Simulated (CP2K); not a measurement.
**Core excitations of silacyclobutane**

Aim: the absorption lines of gas-phase silacyclobutane (C K edge), atom by atom, and how they depend on functional, basis and the core-level correction.

Main program and level: CP2K 2026.2; linear-response TDDFT with core-valence separation, all-electron GAPW.

## (1) Starting point

Bond lengths: C1–C2 1.562 Å, C2–Si3 1.892 Å, C1–C4 1.562 Å, Si3–C4 1.892 Å, C1–H5 1.097 Å, C1–H6 1.101 Å, C2–H7 1.094 Å, C2–H8 1.092 Å, Si3–H9 1.485 Å, Si3–H10 1.485 Å, C4–H11 1.094 Å, C4–H12 1.092 Å. Angles: C1–C2–Si3 88.0°, C1–C2–H7 114.2°, C1–C2–H8 115.1°, Si3–C2–H7 112.8°, Si3–C2–H8 116.0°, H7–C2–H8 109.6°, C2–C1–C4 95.6°, C2–C1–H5 114.0°, C2–C1–H6 113.6°, C4–C1–H5 114.0°, C4–C1–H6 113.6°, H5–C1–H6 106.1°, C2–Si3–C4 75.4°, C2–Si3–H9 113.8°.

## (2) Relaxing the start structure

The start structure is a rough guess, built from the bonding pattern.

Contents of run.inp:

```
&GLOBAL
  PROJECT mol
  RUN_TYPE GEO_OPT
  PRINT_LEVEL LOW
  PREFERRED_DIAG_LIBRARY SCALAPACK
&END GLOBAL
&MOTION
  &GEO_OPT
    OPTIMIZER BFGS
    MAX_ITER 60
    MAX_FORCE 6.0E-4
    MAX_DR 6.0E-3
    RMS_DR 3.0E-3
  &END GEO_OPT
&END MOTION
&FORCE_EVAL
  &DFT
    BASIS_SET_FILE_NAME BASIS_MOLOPT_UZH
    POTENTIAL_FILE_NAME POTENTIAL_UZH
    CHARGE 0
    &MGRID
      CUTOFF 320
      REL_CUTOFF 40
    &END MGRID
    &SCF
      EPS_SCF 1.0E-6
      MAX_SCF 60
    &END SCF
    &XC
      &XC_FUNCTIONAL PBE
      &END XC_FUNCTIONAL
    &END XC
  &END DFT
  &SUBSYS
    &CELL
      ABC 11 11 11
      PERIODIC XYZ
    &END CELL
    &TOPOLOGY
      &CENTER_COORDINATES
      &END CENTER_COORDINATES
    &END TOPOLOGY
    &COORD
      C     0.653100    0.194300    0.873000
      C     0.850400   -0.733200   -0.367700
      Si   -0.984000   -0.485500   -0.760300
      C    -0.501200    1.040600    0.248700
      H     1.542100    0.779100    1.139200
      H     0.358900   -0.347000    1.785500
      H     1.508500   -0.318000   -1.136900
      H     1.156800   -1.756000   -0.137500
      H    -1.883300   -1.421700   -0.038200
      H    -1.293200   -0.224700   -2.189000
      H    -0.159700    1.871400   -0.376100
      H    -1.248400    1.400600    0.959400
    &END COORD
    &KIND C
      BASIS_SET TZV2P-MOLOPT-PBE-GTH-q4
      POTENTIAL GTH-PBE-q4
    &END KIND
    &KIND Si
      BASIS_SET TZV2P-MOLOPT-PBE-GTH-q4
      POTENTIAL GTH-PBE-q4
    &END KIND
    &KIND H
      BASIS_SET TZV2P-MOLOPT-PBE-GTH-q1
      POTENTIAL GTH-PBE-q1
    &END KIND
  &END SUBSYS
&END FORCE_EVAL
```

On the command line:

```sh
$ OMP_NUM_THREADS=2 cp2k.psmp -i run.inp -o run.out
```

Numbers of over 12 decimals in the logs are rounded to 6 here.

The log of the run:

```text
 [... set-up and first SCF ...]
    14 DIIS/Diag.  0.25E-06    1.1     0.00000024       -25.7065326992 -1.62E-12
  *** SCF run converged in    14 steps ***
  Electronic density on regular grids:        -24.0000000000       -0.0000000000
  Core density on regular grids:               23.9999999977       -0.0000000023
  Total charge density on r-space grids:       -0.0000000023
  Total charge density g-space grids:          -0.0000000023
  Overlap energy of the core charge distribution:               1.71337e-06
[...]
Total charge density on r-space grids:       -0.0000000022
  Total charge density g-space grids:          -0.0000000022
  Overlap energy of the core charge distribution:               1.57342e-06
  Self energy of the core charge distribution:                -61.503972
  Core Hamiltonian energy:                                     18.700270
  Hartree energy:                                              26.394852
  Exchange-correlation energy:                                 -9.304986
  Total energy:                                               -25.713835
 ENERGY| Total FORCE_EVAL ( QS ) energy [hartree]            -25.713835
```

The job ended after 3.3 min (2 threads of Arm Neoverse V1, shared host; peak memory 0.75 GiB; 5.6 min of CPU time).

The optimisation converged. Bond lengths (Å): C1–C2 1.567, C1–C4 1.566, C2–Si3 1.890, Si3–C4 1.891, C–H 1.096 to 1.100, Si–H 1.495.

## (3) C K edge, PBEh(45%), aug-pc-1

One atom of each bonding pattern is excited: C1 (bonded to 2 C and 2 H) and C2 (bonded to C, Si and 2 H), counted 2 times.

Contents of run.inp:

```
&GLOBAL
  PROJECT mol
  RUN_TYPE ENERGY
  PRINT_LEVEL LOW
  PREFERRED_DIAG_LIBRARY SCALAPACK
&END GLOBAL
&FORCE_EVAL
  &DFT
    BASIS_SET_FILE_NAME EMSL_BASIS_SETS
    POTENTIAL_FILE_NAME POTENTIAL
    AUTO_BASIS RI_XAS MEDIUM
    CHARGE 0
    &MGRID
      CUTOFF 300
      REL_CUTOFF 50
      NGRIDS 5
    &END MGRID
    &QS
      METHOD GAPW
    &END QS
    &POISSON
      PERIODIC NONE
      PSOLVER WAVELET
    &END POISSON
    &SCF
      SCF_GUESS ATOMIC
      EPS_SCF 1.0E-07
      MAX_SCF 60
    &END SCF
    &XC
      &XC_FUNCTIONAL
        &HYB_GGA_XC_PBEH
          _BETA 0.45
        &END HYB_GGA_XC_PBEH
      &END XC_FUNCTIONAL
      &HF
        FRACTION 0.45
        &MEMORY
          MAX_MEMORY 3600
        &END MEMORY
      &END HF
    &END XC
    &XAS_TDP
      &DONOR_STATES
        DEFINE_EXCITED BY_INDEX
        ATOM_LIST 1 2
        STATE_TYPES 1s 1s
        N_SEARCH 8
        LOCALIZE
      &END DONOR_STATES
      TAMM_DANCOFF T
      N_EXCITED 30
      GRID C 150 200
      &KERNEL
        RI_REGION 3
        &XC_FUNCTIONAL
          &HYB_GGA_XC_PBEH
            _BETA 0.45
          &END HYB_GGA_XC_PBEH
        &END XC_FUNCTIONAL
        &EXACT_EXCHANGE
          FRACTION 0.45
        &END EXACT_EXCHANGE
      &END KERNEL
    &END XAS_TDP
    &LOCALIZE
    &END LOCALIZE
  &END DFT
  &SUBSYS
    &CELL
      ABC 12 12 12
      PERIODIC NONE
    &END CELL
    &TOPOLOGY
      &CENTER_COORDINATES
      &END CENTER_COORDINATES
    &END TOPOLOGY
    &COORD
      C     0.668959    0.222383    0.825504
      C     0.859634   -0.797118   -0.348889
      Si   -0.946986   -0.447933   -0.781874
      C    -0.544715    1.055973    0.291118
      H     1.562697    0.817532    1.063350
      H     0.380382   -0.312495    1.741529
      H     1.541369   -0.395443   -1.112000
      H     1.201625   -1.800299   -0.071629
      H    -1.899158   -1.396732   -0.126742
      H    -1.374135   -0.280691   -2.206436
      H    -0.202363    1.904758   -0.317793
      H    -1.247309    1.430067    1.043863
    &END COORD
    &KIND C
      BASIS_SET aug-pc-1
      POTENTIAL ALL
    &END KIND
    &KIND Si
      BASIS_SET aug-pc-1
      POTENTIAL ALL
    &END KIND
    &KIND H
      BASIS_SET aug-pc-1
      POTENTIAL ALL
    &END KIND
  &END SUBSYS
&END FORCE_EVAL
```

The log of the run:

```text
[banner, memory and clock lines left out]
 [... set-up lines ...]
 [... banner ...]
 TOTAL NUMBERS AND MAXIMUM NUMBERS
  Total number of            - Atomic kinds:                                   3
                             - Atoms:                                         12
                             - Shell sets:                                    72
                             - Shells:                                        78
                             - Primitive Cartesian functions:                124
                             - Cartesian basis functions:                    176
                             - Spherical basis functions:                    168
  Maximum angular momentum of the orbital basis functions:                     2
 SCF PARAMETERS         Density guess:                                    ATOMIC
                        max_scf:                                              60
                        max_scf_history:                                       0
                        max_diis:                                              4
                        eps_scf:                                        1.00E-07
                        eps_scf_history:                                0.00E+00
                        eps_diis:                                       1.00E-01
                        eps_eigval:                                     1.00E-05
                        level_shift [a.u.]:                             0.000000
                        Mixing method:                           DIRECT_P_MIXING
                        No outer SCF
 Extrapolation method: initial_guess
 Number of electrons:                                                         40
 Number of occupied orbitals:                                                 20
 Number of molecular orbitals:                                                20
 Number of orbital functions:                                                168
 Number of independent orbital functions:                                    168
 SCF WAVEFUNCTION OPTIMIZATION
  Step     Update method      Time    Convergence         Total energy    Change
     1 P_Mix/Diag. 0.40E+00   12.3     0.39351929      -409.3800386012 -4.09E+02
     2 P_Mix/Diag. 0.40E+00    2.7     0.26280124      -408.8052419900  5.75E-01
     3 P_Mix/Diag. 0.40E+00    2.8     0.15521718      -408.5634519295  2.42E-01
     4 P_Mix/Diag. 0.40E+00    2.7     0.08926747      -408.4579917182  1.05E-01
     5 DIIS/Diag.  0.58E-02    2.7     0.06251677      -408.4093600650  4.86E-02
     6 DIIS/Diag.  0.17E-02    2.8     0.00888090      -408.3579585694  5.14E-02
     7 DIIS/Diag.  0.54E-02    2.8     0.01384230      -408.3578698754  8.87E-05
     8 DIIS/Diag.  0.31E-03    2.9     0.00027692      -408.3579701822 -1.00E-04
     9 DIIS/Diag.  0.14E-03    2.7     0.00017405      -408.3579703123 -1.30E-07
    10 DIIS/Diag.  0.16E-04    2.8     0.00001167      -408.3579703659 -5.37E-08
    11 DIIS/Diag.  0.48E-05    3.0     0.00000329      -408.3579703666 -6.24E-10
    12 DIIS/Diag.  0.21E-05    2.7     0.00000141      -408.3579703666 -3.10E-11
    13 DIIS/Diag.  0.32E-06    2.8     0.00000032      -408.3579703666 -8.19E-12
    14 DIIS/Diag.  0.15E-06    2.9     0.00000011      -408.3579703666  2.27E-13
    15 DIIS/Diag.  0.10E-06    2.7     0.00000004      -408.3579703666 -9.66E-13
  *** SCF run converged in    15 steps ***
  Electronic density on regular grids:        -28.4533489145       11.5466510855
  Core density on regular grids:               40.0000000000       -0.0000000000
  Hard and soft densities (Lebedev):         -220.2928303164     -208.7461796500
  Total Rho_soft + Rho1_hard - Rho1_soft      -39.9999995809
  Total charge density (r-space):               0.0000004191
  Total Rho_soft + Rho0_soft (g-space):         0.0000000427
  Overlap energy of the core charge distribution:               4.37617e-06
  Self energy of the core charge distribution:               -224.282439
  Core Hamiltonian energy:                                   -179.912648
  Hartree energy:                                              71.766035
  Exchange-correlation energy:                                 -7.553874
  Hartree-Fock Exchange energy:                               -17.434516
  GAPW| Exc from hard and soft atomic rho1:                   -14.989512
  GAPW| local Eh = 1 center integrals:                        -35.951021
  Total energy:                                              -408.357970
  !===========================================================================!
  !                              XAS TDP                                      !
  !    Starting TDDFPT driven X-rays absorption spectroscopy calculations     !
  !===========================================================================!
  # Create and initialize the XAS_TDP environment
 LOCALIZE| The spread relative to a set of orbitals is computed
 LOCALIZE| Orbitals to be localized: Those with index between          1 and        8
 LOCALIZE| Spread defined by the Berry phase operator
 LOCALIZE| Optimal unitary transformation generated by Jacobi algorithm
  XAS_TDP| Reference calculation: Restricted Closed-Shell Kohn-Sham
  XAS_TDP| Tamm-Dancoff Approximation (TDA): On
  XAS_TDP| Transition Dipole Representation: VELOCITY
  XAS_TDP| EPS_PGF_XAS: 1.0E-05 (= EPS_PGF_ORB)
  XAS_TDP| EPS_FILTER: 1.0E-10
  XAS_TDP| Radial Grid(s) Info: Kind,  na,  nr
                                   C, 150, 200
  XAS_TDP| RI Region's Radius:  3.00 Ang
  XAS_TDP| XC Kernel Functional(s) used for the kernel:
 [... set-up lines ...]
  XAS_TDP| Exact Exchange Kernel: Yes
  EXACT_EXCHANGE| Scale: 0.450
  EXACT_EXCHANGE| Potential : Coulomb
  EXACT_EXCHANGE| EPS_SCREENING: 1.0E-08
  XAS_TDP| Overlap matrix occupation:  1.00
  # Localizing core orbitals for better identification
    Spread Functional     sum_in -w_i ln(|z_in|^2)    sum_in w_i(1-|z_in|^2)
                          sum_in w_i(1-|z_in|^2)/n
    Initial Spread (Berry) :                 2.0861405795        2.0769328952
                                             0.2596166119
    Localization by iterative Jacobi rotation
    Localization  for spin   1 converged in   4644 iterations
    Spread Functional     sum_in -w_i ln(|z_in|^2)    sum_in w_i(1-|z_in|^2)
                          sum_in w_i(1-|z_in|^2)/n
    Total Spread (Berry) :                   1.4887755746        1.4839415921
                                             0.1854926990
  # Diagonalize localized MOs wrt the KS matrix in the subspace of each excited
    atom for better donor state identification.
  # Assign the relevant subset of the    8  lowest energy MOs to excited atoms
                    Associated    Associated        Distance to   MO spread (Ang^2)
  Spin  MO index    atom index     atom kind    MO center (Ang)   -w_i ln(|z_ij|^2)
     1         2             1             C          2.405E-05           2.772E-02
     1         4             2             C          2.701E-05           2.772E-02
  # Integrating the xc kernel on the atomic grids ...
      Excited atom, natoms in RI_REGION:
                 1                   10
                 2                   11
  # Computing the RI 3-center Coulomb integrals ...
  # Computing the RI 3-center Exchange integrals for batch    1(/   1) of 2 atoms of kind: C
  # Start of calculations for donor state of type 1s for atom   1 of kind C
    The following localized MO(s) have been associated with the donor state(s)
    based on the overlap with the components of a minimal STO basis:
                                             Spin   MO index     overlap(sum)
                                                1          2          0.99449
    The next best overlap for spin 1 is 0.00000 for MO with index    1
    Mulliken population analysis retricted to the associated MO(s) yields:
                                                  Spin  MO index     charge
                                                     1         2      0.995
    Calculations done:
    First singlet XAS excitation energy (eV):                283.769204
  # Start of calculations for donor state of type 1s for atom   2 of kind C
    The following localized MO(s) have been associated with the donor state(s)
    based on the overlap with the components of a minimal STO basis:
                                             Spin   MO index     overlap(sum)
                                                1          4          0.99574
    The next best overlap for spin 1 is 0.00000 for MO with index    1
    Mulliken population analysis retricted to the associated MO(s) yields:
                                                  Spin  MO index     charge
                                                     1         4      0.996
    Calculations done:
    First singlet XAS excitation energy (eV):                282.975782
  !===========================================================================!
  !     End of TDDFPT driven X-rays absorption spectroscopy calculations      !
  !===========================================================================!
 ENERGY| Total FORCE_EVAL ( QS ) energy [hartree]           -408.357970
```

Run time: 64 s. Hardware: 2 threads; peak memory 1.6 GiB; 1.9 min of CPU time.

168 basis functions. The leading line of an atom is its first one with 35 % of the strongest within 2.5 eV of its lowest line over the strength cut. The first lines with a strength over 0.0015, states within 0.01 eV together:

```tsv
atom	energy (eV)	states	strength, one atom
C1 (bonded to 2 C and 2 H)	283.77	1	0.0067
	284.03	1	0.0104
	284.18	1	0.0164
	285.20	1	0.0037
	285.34	1	0.0031
	285.74	1	0.0033
	285.82	1	0.0064
C2 (bonded to C, Si and 2 H), 2 alike	282.98	1	0.0084
	283.33	1	0.0130
	283.61	1	0.0137
	283.89	1	0.0098
	284.39	1	0.0049
	284.57	1	0.0022
	284.98	1	0.0044
```

On this uncorrected scale the thresholds (GW2X ionisation energy less its shift, from the run below) lie at C1 285.8 and C2 285.2 eV; lines above them are discretised continuum.

Broadened with Gaussians of full width 0.5 eV, alike atoms added (oscillator strength per eV; rows of zeros left out):

```tsv
E (eV)	sum	C1	C2
282.50	0.003	0.000	0.003
282.75	0.019	0.000	0.019
283.00	0.047	0.000	0.047
283.25	0.072	0.001	0.072
283.50	0.095	0.007	0.088
283.75	0.103	0.025	0.078
284.00	0.094	0.048	0.046
284.25	0.069	0.042	0.027
284.50	0.040	0.012	0.028
284.75	0.029	0.004	0.025
285.00	0.036	0.007	0.029
285.25	0.054	0.014	0.040
285.50	0.071	0.016	0.055
285.75	0.096	0.026	0.070
286.00	0.121	0.030	0.091
286.25	0.099	0.034	0.066
286.50	0.092	0.063	0.030
286.75	0.093	0.062	0.031
287.00	0.064	0.025	0.039
287.25	0.049	0.011	0.037
287.50	0.062	0.009	0.053
287.75	0.069	0.027	0.042
288.00	0.073	0.057	0.017
```

## (4) GW2X correction, C K edge

Changed: GW2X switched on. The orbitals of the earlier run with this functional and basis are copied in, so most of the SCF is skipped.

Changes to run.inp since step 3:

```diff
@@ -25,3 +25,3 @@
     &SCF
-      SCF_GUESS ATOMIC
+      SCF_GUESS RESTART
       EPS_SCF 1.0E-07
@@ -64,2 +64,4 @@
       &END KERNEL
+      &GW2X
+      &END GW2X
     &END XAS_TDP
```

The log of the run:

```text
 [... SCF ...]
 Total energy:                                              -408.357970
 [...]
  # Start of calculations for donor state of type 1s for atom   1 of kind C
    The following localized MO(s) have been associated with the donor state(s)
    based on the overlap with the components of a minimal STO basis:
                                             Spin   MO index     overlap(sum)
                                                1          2          0.99449
    The next best overlap for spin 1 is 0.00000 for MO with index    1
    Mulliken population analysis retricted to the associated MO(s) yields:
                                                  Spin  MO index     charge
                                                     1         2      0.995
    - GW2X correction for donor MO with spin  1 and MO index    2:
                             iteration                convergence (eV)
                                     1                       11.818964
                                     2                        1.669878
                                     3                        0.015287
                                     4                        0.000001
      Final GW2X shift for this donor MO (eV):   5.530650
    Calculations done:
    First singlet XAS excitation energy (eV):                289.299856
    Ionization potentials for XPS (GW2X):                    291.329665
  # Start of calculations for donor state of type 1s for atom   2 of kind C
    The following localized MO(s) have been associated with the donor state(s)
    based on the overlap with the components of a minimal STO basis:
                                             Spin   MO index     overlap(sum)
                                                1          4          0.99574
    The next best overlap for spin 1 is 0.00000 for MO with index    1
    Mulliken population analysis retricted to the associated MO(s) yields:
                                                  Spin  MO index     charge
                                                     1         4      0.996
    - GW2X correction for donor MO with spin  1 and MO index    4:
                             iteration                convergence (eV)
                                     1                       11.809658
                                     2                        1.872453
                                     3                        0.020600
                                     4                        0.000002
      Final GW2X shift for this donor MO (eV):   5.337612
    Calculations done:
    First singlet XAS excitation energy (eV):                288.313391
    Ionization potentials for XPS (GW2X):                    290.507196
  !===========================================================================!
  !     End of TDDFPT driven X-rays absorption spectroscopy calculations      !
  !===========================================================================!
 ENERGY| Total FORCE_EVAL ( QS ) energy [hartree]           -407.123437
```

Wall time 28 s (2 threads); peak memory 1.6 GiB.

The closing ENERGY line (-407.123 Ha) differs from the SCF total energy (-408.358 Ha); it is printed after the GW2X step and isn't used here.

Against PBEh(45%) in aug-pc-1, the leading lines move by +5.53 eV (C1, to 289.30) and +5.33 eV (C2, to 288.31).

```tsv
atom	GW2X shift (eV)	core ionisation energy (eV)	leading line (eV)	term value (eV)
C1	5.53	291.33	289.30	2.03
C2	5.34	290.51	288.31	2.20
```

(Continued in part 2 of 2.)

[Banner, clock and machine lines of the logs are left out without a mark of their own.]

[Logs are printed without paths, hosts, clocks, repeated set-up lines and the standing remarks that a program may print on its own settings, such as how far it seeks lower states.]

[Hosts, paths, dates, database ids (printed as entryN), source tags and the programs' standing remarks are cut or masked in the printed files.]
